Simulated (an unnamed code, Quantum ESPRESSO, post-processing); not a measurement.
# honeycomb AlN, 1 layer: response to a perpendicular field, part 2 of 2

How does honeycomb AlN, 1 layer respond to a gate-like field without added charge?

Quantum ESPRESSO 7.5; plane-wave DFT, RPBE, GBRV ultrasoft pseudopotentials made under PBE; geometry and cross-check by the unnamed code with PAW datasets.

So far. Step 13 (Bands along a path: field 0.3 V/Å): Along this path the valence top lies at K and the conduction bottom at Γ. Step 14 (Density by pp.x): The density integrates to 8.000 electrons, as the 8 of the input ask.

## Step 16: Charge moved by a field of 0.2 V/Å (continued)

Running integral, electrons below z against z:

z (Å), running integral, electrons below z (e/Å²) and a bar:
```
      3.0    0.00000 
      3.5    0.00000 
      4.0    0.00000 
      4.5    0.00000 
      5.0    0.00001 
      5.5    0.00003 #
      6.0    0.00008 ##
      6.5    0.00019 #####
      7.0    0.00044 ############
      7.5    0.00083 #######################
      8.0    0.00107 ##############################
      8.5    0.00102 #############################
      9.0    0.00105 #############################
      9.5    0.00072 ####################
     10.0    0.00035 ##########
     10.5    0.00014 ####
     11.0    0.00006 ##
     11.5    0.00002 #
     12.0    0.00001 
     12.5    0.00000 
     13.0    0.00000 
     13.5    0.00000 
     14.0    0.00000
```

## Step 17: Polarisability from the dipole between 0 and 0.1 V/A

Numbers from this step:

```
change of slope in the vacuum : 0.09999 eV/Å
polarisability a cell         : 1.838 Å³
sheet polarisability 4πα/A    : 2.727 Å
```

Table of change of the potential energy, second field less first by z:

z (Å), change of the potential energy, second field less first (eV) and a bar from the least value:
```
        0     -0.356 ######
        1     -0.613 
        2     -0.513 ##
        3     -0.413 #####
        4     -0.313 #######
        5     -0.213 ##########
        6     -0.116 ############
        7     -0.033 ##############
        8     -0.003 ###############
        9      0.003 ###############
       10      0.034 ################
       11      0.117 ##################
       12      0.215 ####################
       13      0.314 #######################
       14      0.414 #########################
       15      0.514 ############################
       16      0.614 ##############################
```

## Step 18: Dipole against field

Dipole along the normal, dipole moment against applied field:

```csv
applied field (V/Å),"dipole along the normal, dipole moment (e·Å)"
0.000,0
0.100,0.0128
0.200,0.0255
0.300,0.0383
```

## Step 19: Cross-check with the unnamed code: field 0.1 V/Å

As a check, the same structure is run in the unnamed code.

Level of this step: plane-wave DFT, PBE, unnamed-code PAW (unnamed code).

File input.yaml:

```yaml
crystal:
  lattice:
    - [3.1270629889, 0.0, 0.0]
    - [-1.5635314944, 2.7081159876, 0.0]
    - [0.0, 0.0, 17.0]
  atoms:
    - { symbol: "N", position: [0.6666666667, 0.3333333333, 0.4999996806] }
    - { symbol: Al, position: [0.3333333333, 0.6666666667, 0.5000003194] }
kpoints:
  mp_grid: { grid: [12, 12, 1] }
hamiltonian:
  xc: pbe
scf:
  occupations: { method: fermi_dirac, width: 0.054 }
  convergence: { dr2_threshold: 1.0e-09 }
efield:
  axis: 3
  dipole_correction: true
  ramp_position: 0.97
  ramp_width: 0.04
  amplitude: 0.1
output:
  write_potential: true
  write_density: true
  volumetric_format: npy
```

On the command line:

```sh
$ dft run input.yaml --threads 2 --pin off --max-ram 4096MiB --backend cpu --events-out ev --progress --plain --runs-dir out
```

Elapsed: 1.9 s, on 2 threads of Arm Neoverse V2, shared host; peak memory 0.32 GiB; 3.7 s of CPU time.

Numbers from this step:

- free energy: -923.2342 eV
- Fermi energy: -2.013 eV
- gap by band count: 2.901 eV
- dipole along the normal: 0.01277 e·Å

At 0.1 V/Å the unnamed code's dipole is 0.0128 e Å against 0.0128 from pw.x, under another functional.

## Step 20: Cross-check with the unnamed code: field -0.1 V/Å

input.yaml, as its differences from the input of step 19:

```diff
@@ -20,3 +20,3 @@
   ramp_width: 0.04
-  amplitude: 0.1
+  amplitude: -0.1
 output:
```

Run time: 1.9 s. Hardware: 2 threads; peak memory 0.32 GiB.

Numbers from this step:

```
Fermi energy            : -2.042 eV
dipole along the normal : -0.01276 e·Å
```

## Step 21: Dipole against field, the unnamed code

The dipole along the normal, dipole moment by applied field:

```csv
applied field (V/Å),"dipole along the normal, dipole moment (e·Å)"
-0.1000,-0.0128
0.0000,9.3e-6
0.1000,0.0128
```

## Step 22: SCF with pw.x, with degauss = 0.005 and eopreg = 0.06

A sensitivity test on the input.

Level of this step: plane-wave DFT, RPBE, GBRV ultrasoft pseudopotentials made under PBE (Quantum ESPRESSO 7.5). input_dft overrides the functional of the files.

File f1.w0.in:

```
&control
  prefix = 'f1.w0'
  outdir = './out'
  pseudo_dir = './pseudo'
  calculation = 'scf'
  tprnfor = .true.
  tefield = .true.
  dipfield = .true.
/
&system
  ibrav = 0
  nat = 2
  ntyp = 2
  ecutwfc = 40
  ecutrho = 200
  input_dft = 'rpbe'
  occupations = 'smearing'
  smearing = 'fd'
  degauss = 0.005
  edir = 3
  emaxpos = 0.97
  eopreg = 0.06
  eamp = 0.00194469
/
&electrons
  conv_thr = 1e-09
  mixing_beta = 0.4
  electron_maxstep = 120
  mixing_mode = 'plain'
/
ATOMIC_SPECIES
  N   14.0070  n_pbe_v1.2.uspp.F.UPF
  Al  26.9815  al_pbe_v1.uspp.F.UPF
CELL_PARAMETERS angstrom
  3.12706298886493 0.00000000000000 0.00000000000000
  -1.56353149443247 2.70811598759113 -0.00000000000000
  0.00000000000000 -0.00000000000000 17.00000000000000
ATOMIC_POSITIONS crystal
  N   0.666666666667 0.333333333333 0.499999680562
  Al  0.333333333333 0.666666666667 0.500000319438
K_POINTS automatic
  12 12 1 0 0 0
```

On the command line:

```sh
$ OMP_NUM_THREADS=1 mpirun -n 2 pw.x -nk 2 -in f1.w0.in > f1.w0.out
```

Beside the run it was changed from:

```csv
quantity,this run,unchanged run,difference
dipole along the normal (e·Å),0.01276,0.01276,0
free energy (eV),-367.5746,-367.5746,0
SCF iterations,11,7,
```

The free energy moves by +0 meV an atom.

This run starts from superposed atoms, the unchanged one from a saved density, so their iteration counts don't compare.

The physical values in this table stay within 0.05 %.

## Step 23: By hand

α = Δp/E = (0.01276 − (0.00000)) e Å / 0.1 V/Å = 0.1276 e Å²/V; times e/(4πε₀) = 14.40 V Å this is 1.838 Å³. With A = 8.468 Å², 4πα/A = 2.727 Å.

## Step 24: Outcome

* polarisability along the normal, a cell: 1.84 Å³
* sheet polarisability 4πα/A: 2.73 Å
* dipole without a field: 0 e·Å
* Kohn-Sham ionisation potential, upper face: 5.19 eV
* gap along the path at 0 V/Å: 2.94 eV
* gap along the path at 0.2 V/Å: 2.91 eV
* gap along the path at 0.3 V/Å: 2.88 eV

In words: The sheet answers a field with a polarisability of 1.84 Å³ a cell, or 4πα/A = 2.73 Å (RPBE, GBRV ultrasoft (made under PBE)). In pw.x the dipole follows the field linearly over the range tried. A perfect conductor 2.73 Å thick would screen alike; the outer atoms lie 0.00 Å apart. At 0.1 V/Å the sheet takes 0.273 eV off the potential drop. At 0.2 V/Å the gap along the path goes from 2.94 to 2.91 eV. Quantum ESPRESSO and the unnamed code give 1.838 and 1.838 Å³ for the polarisability (pw.x from 0 and 0.1 V/Å, the unnamed code from ±0.1 V/Å, under PBE), which agree. The ions stay at their zero-field places, so this is the electrons' response alone. Semilocal gaps are too small, and in strong fields empty levels can belong to the vacuum.

[Logs are printed without paths, hosts, clocks, repeated set-up lines and the standing remarks that a program may print on its own settings, such as how far it seeks lower states.]

[Hosts, paths, dates, database ids (printed as entryN), source tags and the programs' standing remarks are cut or masked in the printed files.]

[Maps of the electrostatic potential energy from the unnamed code leave out the sawtooth potential of an applied field or a dipole correction, so their vacuum need not be flat; planar profiles and work functions include it.]
